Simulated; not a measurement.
# Simulated STM of Cr monolayer on Al(100), started ferromagnetic, part 2 of 2

What would an STM show on Cr monolayer on Al(100), started ferromagnetic at several biases?

Plane-wave DFT, PBE, built-in PAW (the session's first sound run).

So far, work function, upper face (eV): step 2 (relaxing the slab) 3.92.

In doubt: warnings of the run leave room for a lower electronic state, so energies may not be the lowest and differences between runs may mislead.

### Step 3. Images and spectra (continued)

Spin density in the ca plane at fractional y = 0.000, with atoms of Al and Cr within 0.2 Å of it.

Ten even steps from '0' (0.0 e/Å³) to '9' (3.9 e/Å³), each cell a mean:
```
00000000000000000000000276200000000000000000
00000000000000000000000011000000000000000000
00000000000000000000000000000000000000000000
00000000000000000000000000000000000000000000
00000000000000000000000000000000000000000000
00000000000000000000000000000000000000000000
00000000000000000000000000000000000000000000
00000000000000000000000000000000000000000000
00000000000000000000000000000000000000000000
00000000000000000000000143100000000000000000
00000000000000000000000399300000000000000000
```
Columns run along c (16.0 Å, from fractional 0.30 to 0.94 of the cell), rows up along a (4.0 Å). Atoms in or near the plane, at fractional coordinates: Al at (0.34, 0.00), Al at (0.42, 0.50), Al at (0.50, 0.00), Al at (0.59, 0.50), Cr at (0.65, 0.00).

Band density in the ca plane at fractional y = 0.000, with atoms of Al and Cr within 0.2 Å of it.

Ten steps, logarithmic in the rise over the least value, from '0' (0.00 Å⁻³) to '9' (0.13 Å⁻³), each cell a mean:
```
33111111111211012211113699632100000000000000
23222221111221122211112477432100000000000000
22222222122222222222112344321100000000000000
11112222112211122221111222221100000000000000
11111221001211112221011122211100000000000000
11111221001211112220001112211100000000000000
11111221112211112221111122221100000000000000
12222222112221222222112233221100000000000000
22222221112222222221112455422100000000000000
33211221111221112211112588532100000000000000
32101111111210011211113799632110000000000000
```
Columns run along c (16.0 Å, from fractional 0.30 to 0.94 of the cell), rows up along a (4.0 Å). Atoms in or near the plane, at fractional coordinates: Al at (0.34, 0.00), Al at (0.42, 0.50), Al at (0.50, 0.00), Al at (0.59, 0.50), Cr at (0.65, 0.00).

Band density in the ca plane at fractional y = 0.000, with atoms of Al and Cr within 0.2 Å of it.

Ten steps, logarithmic in the rise over the least value, from '0' (0.00 × 1e-1 Å⁻³) to '9' (7.95 × 1e-1 Å⁻³), each cell a mean:
```
22101221111221011111113699631100000000000000
22211222111222122111123577521100000000000000
12222222222222222211122344321000000000000000
11111122112221112221112222211000000000000000
11111121001221112210011111111000000000000000
01111121001221112210001111111000000000000000
11111121112221112221111222211000000000000000
11211222122222222221122233221000000000000000
22222222112222222111122455421000000000000000
22111221111221112111113688531100000000000000
22101221111221011111113799631100000000000000
```
Columns run along c (16.0 Å, from fractional 0.30 to 0.94 of the cell), rows up along a (4.0 Å). Atoms in or near the plane, at fractional coordinates: Al at (0.34, 0.00), Al at (0.42, 0.50), Al at (0.50, 0.00), Al at (0.59, 0.50), Cr at (0.65, 0.00).

By hand: a state at energy E under a flat barrier decays with κ = 0.512 √(barrier in eV) Å⁻¹. For the window at +0.1 V the mean barrier is 3.91 − (+0.05) = 3.86 eV, so κ = 1.01 Å⁻¹ for states at the zone centre; the fit gives 1.04 Å⁻¹. It is larger, as for states with momentum along the surface, which decay faster.

Over the biases and setpoints the corrugation runs from 0.0038 to 0.087 Å.

### Step 4. A changed input

A run with a changed input: it repeats the earlier run that gave the images with kpoints.mp_grid.grid from [16, 16, 1] to [4, 4, 1]; its output block differs too.

The input, input.yaml:

```yaml
crystal:
  lattice:
    - [4.05, 0.0, 0.0]
    - [0.0, 4.05, 0.0]
    - [0.0, 0.0, 25.1]
  atoms:
    - { symbol: Al, position: [0.0, 0.0, 0.3386454183] }
    - { symbol: Al, position: [0.5, 0.5, 0.3386454183] }
    - { symbol: Al, position: [0.0, 0.5, 0.4193227092] }
    - { symbol: Al, position: [0.5, 0.0, 0.4193227092] }
    - { symbol: Al, position: [0.0, 0.0, 0.5018678863] }
    - { symbol: Al, position: [0.5, 0.5, 0.5018678863] }
    - { symbol: Al, position: [0.0, 0.5, 0.5857313565] }
    - { symbol: Al, position: [0.5, 0.0, 0.5857313565] }
    - { symbol: Cr, position: [0.0, 0.0, 0.6544048848], spin: 3.0 }
    - { symbol: Cr, position: [0.5, 0.5, 0.6544048848], spin: 3.0 }
magnetization:
  spin_polarized: true
kpoints:
  mp_grid: { grid: [4, 4, 1] }
hamiltonian:
  xc: pbe
scf:
  occupations: { method: fermi_dirac, width: 0.05 }
  convergence: { dr2_threshold: 1.0e-09 }
  n_extra_bands: 22
efield:
  axis: 3
  dipole_correction: true
  ramp_position: 0.97
  ramp_width: 0.06
output:
  band_densities: [{ e_range: [-0.5, 0] }, { e_range: [0, 0.5] }]
  write_potential: true
  write_density: true
  volumetric_format: npy
```

The run is started by

```sh
> dft run input.yaml --threads 2 --pin off --max-ram 3072MiB --backend cpu --events-out ev --progress --plain --runs-dir out
```

The job ended after 44 s (2 threads of Arm Neoverse N1, shared host; peak memory 0.72 GiB).

```
                                                   quantity  this run  earlier run  difference
                             work function, upper face (eV)     3.845        3.915      -0.070
                             work function, lower face (eV)     4.424        4.353       0.071
                              dipole along the normal (e·Å)   0.05248      0.03972       0.013
                                          total moment (μB)     7.703        7.633       0.071
                             decay constant at -0.5 V (Å⁻¹)     1.071        1.015       0.056
               corrugation at -0.5 V, setpoint from 3 Å (Å)  0.009968      0.03450      -0.025
corrugation at -0.5 V, setpoint from 3 Å, polarised tip (Å)   0.07778      0.07420      0.0036
                             decay constant at +0.5 V (Å⁻¹)    0.9715        1.024      -0.052
               corrugation at +0.5 V, setpoint from 3 Å (Å)    0.1026      0.05270       0.050
```

What moves beyond 0.01 in its unit (for the dipole 0.5 % and 5e-5 e·Å, for corrugations under 0.1 Å a tenth of their size): dipole along the normal (+0.0128 e·Å), corrugation at +0.5 V, setpoint from 3 Å (+0.0499 Å), corrugation at -0.5 V, setpoint from 3 Å (-0.0245 Å), work function, lower face (+0.0708 eV) and work function, upper face (-0.0699 eV), among others.

The change shows in the results, which are not taken further.

### Step 5. A changed input

An input spoilt on purpose, to show how the run answers: it repeats the earlier run that gave the images with scf.occupations from method: fermi_dirac, width: 0.05 to method: fermi_dirac, width: 5.0, and scf.max_iter set to 60; its output block differs too.

input.yaml, as its differences from that of step 4:

```diff
@@ -19,3 +19,3 @@
 kpoints:
-  mp_grid: { grid: [4, 4, 1] }
+  mp_grid: { grid: [16, 16, 1] }
 hamiltonian:
@@ -23,5 +23,6 @@
 scf:
-  occupations: { method: fermi_dirac, width: 0.05 }
+  occupations: { method: fermi_dirac, width: 5.0 }
   convergence: { dr2_threshold: 1.0e-09 }
   n_extra_bands: 22
+  max_iter: 60
 efield:
```

Elapsed: 10 min, on 2 threads; peak memory 1.9 GiB.

The run was cut off at the time limit after its SCF loop had closed; no result of it is taken.

The fault put into the input: a smearing of electronvolts.

### Step 6. Results

| Item | Value |
| --- | --- |
| work function | 3.91 eV |
| filled states, sample bias -0.1 V, setpoint the mean density at 3 Å | corrugation 0.064 Å, highest over Cr |
| filled states, sample bias -0.1 V, setpoint the mean density at 4.5 Å | corrugation 0.011 Å, highest over Cr |
| filled states, sample bias -0.5 V, setpoint the mean density at 3 Å | corrugation 0.035 Å, highest over Cr |
| filled states, sample bias -0.5 V, setpoint the mean density at 4.5 Å | corrugation 0.0058 Å, too flat to name a site |
| filled states, sample bias -1 V, setpoint the mean density at 3 Å | corrugation 0.087 Å, highest over Cr |
| filled states, sample bias -1 V, setpoint the mean density at 4.5 Å | corrugation 0.018 Å, highest over Cr |
| empty states, sample bias +0.1 V, setpoint the mean density at 3 Å | corrugation 0.086 Å, highest over Cr |
| empty states, sample bias +0.1 V, setpoint the mean density at 4.5 Å | corrugation 0.020 Å, highest over Cr |
| empty states, sample bias +0.5 V, setpoint the mean density at 3 Å | corrugation 0.053 Å, highest over Cr |
| empty states, sample bias +0.5 V, setpoint the mean density at 4.5 Å | corrugation 0.013 Å, highest over Cr |
| empty states, sample bias +1 V, setpoint the mean density at 3 Å | corrugation 0.0038 Å, too flat to name a site |
| empty states, sample bias +1 V, setpoint the mean density at 4.5 Å | corrugation 0.0046 Å, too flat to name a site |

**Reading.** The bright spots lie over Cr in the filled states and over Cr in the empty states, with corrugations from 0.0038 to 0.087 Å. Between 3 and 5 Å the density falls as exp(−2κz) with κ from 0.92 to 1.05 Å⁻¹, so the current drops by a factor of 6.3 to 8.2 per ångström. A spin-polarised tip changes the corrugation; over all biases run the largest change is from 0.053 to 0.11 Å. Windows of 0.1 eV or less hold few states of the mesh, so their images are sensitive to sampling. The Tersoff-Hamann model takes an s-wave tip and leaves out forces between tip and sample. The in-plane cell was held at the value typed in, not relaxed. The program found another magnetic order that lies lower in at least one run, so the order shown is not the ground state. The program flags that a lower electronic or magnetic state may exist in some of these runs, so differences between them are in doubt.

[Logs are printed without paths, hosts, clocks, repeated set-up lines and the standing remarks that a program may print on its own settings, such as how far it seeks lower states.]

[Hosts, paths, dates, database ids (printed as entryN), source tags and the programs' standing remarks are cut or masked in the printed files.]
